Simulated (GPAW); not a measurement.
Consider zinc-blende (ZnTe)1-x(CdTe)x, x = 0.75.

```xyz
16
Lattice="0.0000 6.3868 6.3868 6.3868 0.0000 6.3868 6.3868 6.3868 0.0000" Properties=species:S:1:pos:R:3 pbc="T T T"
Cd    0.0075    0.0093    0.0134
Te    1.6687    1.6748    1.5372
Zn    3.1970    9.5755    6.3789
Te    4.7216    4.7173    1.5229
Cd    9.5762   12.7668    9.5805
Te    4.7183    1.6563    4.8551
Cd    6.3793    3.1929    3.1958
Te    8.0441    4.7167    4.8600
Cd    6.3772    9.5728    3.2041
Te    1.6565    4.7228    4.8635
Cd    9.5671    6.3701    9.5681
Te    4.7143    8.0364    4.8536
Zn    3.2019    3.1979    6.3833
Te    4.7328    4.7251    7.9143
Cd    6.3938    6.3984    6.3918
Te    8.0555    8.0633    7.9204
```

Absorber: atom 2, with 1 Zn at 2.65 Å and 3 Cd at 2.80 Å (distorted tetrahedral). Method: GPAW, PBE, excited-electron core hole (neutral cell), 16-atom cell with 9.0 Å between holes, 3×3×3 k points, dipole transitions, Gaussian full width 9.89 eV.

Predict the near-edge structure at the Te K edge.

Main maxima up to 24 eV above the zero (height): 7.0 eV (1.11) and 20.2 eV (1.04). A K edge sees empty p states on the absorber. 

The Te K spectrum (energy from the bottom of the conduction band, which holds the excited electron; intensity scaled to a mean of 1 over the first 20 eV):

```
E (eV)  intensity
  -2.0       0.34
  -1.5       0.39
  -1.0       0.45
  -0.5       0.51
   0.0       0.57
   0.5       0.63
   1.0       0.70
   1.5       0.76
   2.0       0.82
   2.5       0.87
   3.0       0.92
   3.5       0.97
   4.0       1.01
   4.5       1.04
   5.0       1.07
   5.5       1.09
   6.0       1.10
   6.5       1.11
   7.0       1.11
   7.5       1.11
   8.0       1.10
   8.5       1.09
   9.0       1.08
   9.5       1.07
  10.0       1.06
  10.5       1.05
  11.0       1.04
  11.5       1.03
  12.0       1.02
  12.5       1.01
  13.0       1.01
  13.5       1.00
  14.0       1.00
  14.5       1.00
  15.0       1.01
  15.5       1.01
  16.0       1.01
  16.5       1.02
  17.0       1.02
  17.5       1.03
  18.0       1.03
  18.5       1.03
  19.0       1.04
  19.5       1.04
  20.0       1.04
  20.5       1.04
  21.0       1.04
  21.5       1.04
  22.0       1.04
  22.5       1.03
  23.0       1.03
  23.5       1.03
  24.0       1.03
  24.5       1.03
  25.0       1.04
  25.5       1.04
  26.0       1.04
  26.5       1.04
  27.0       1.04
  27.5       1.03
  28.0       1.03
  28.5       1.02
  29.0       1.01
```

The script folds with a Gaussian, whereas the core hole's own line is a Lorentzian, so the onset is too steep and the first peak too high.

Run times and hardware (GPAW, PBE, ZnCd3Te4, 16 atoms, cutoff 400 eV), all on 4 MPI ranks of Arm Neoverse V1, shared host:

| run | k-mesh | spectrum's k-mesh | empty bands | core hole | wall time |
| --- | --- | --- | --- | --- | --- |
| SCF | 2×2×2 | – | – | – | 64 s |
| core-level spectrum | 3×3×3 | 3×3×3 | 265 | XCH | 9.3 min |

[Banner, clock and machine lines of the logs are left out without a mark of their own.]

[Logs are printed without paths, hosts, clocks, repeated set-up lines and the standing remarks that a program may print on its own settings, such as how far it seeks lower states.]

[Hosts, paths, dates, database ids (printed as entryN), source tags and the programs' standing remarks are cut or masked in the printed files.]

[Lists of maxima count a maximum above −3 eV only where it reaches 4 % of the highest in the window and stands out from its surroundings by 2 % of it (1.5 % where it reaches 55 %); shoulders and weaker maxima are passed over, and of the rest the first, up to two pre-edge ones and the few strongest are named.]
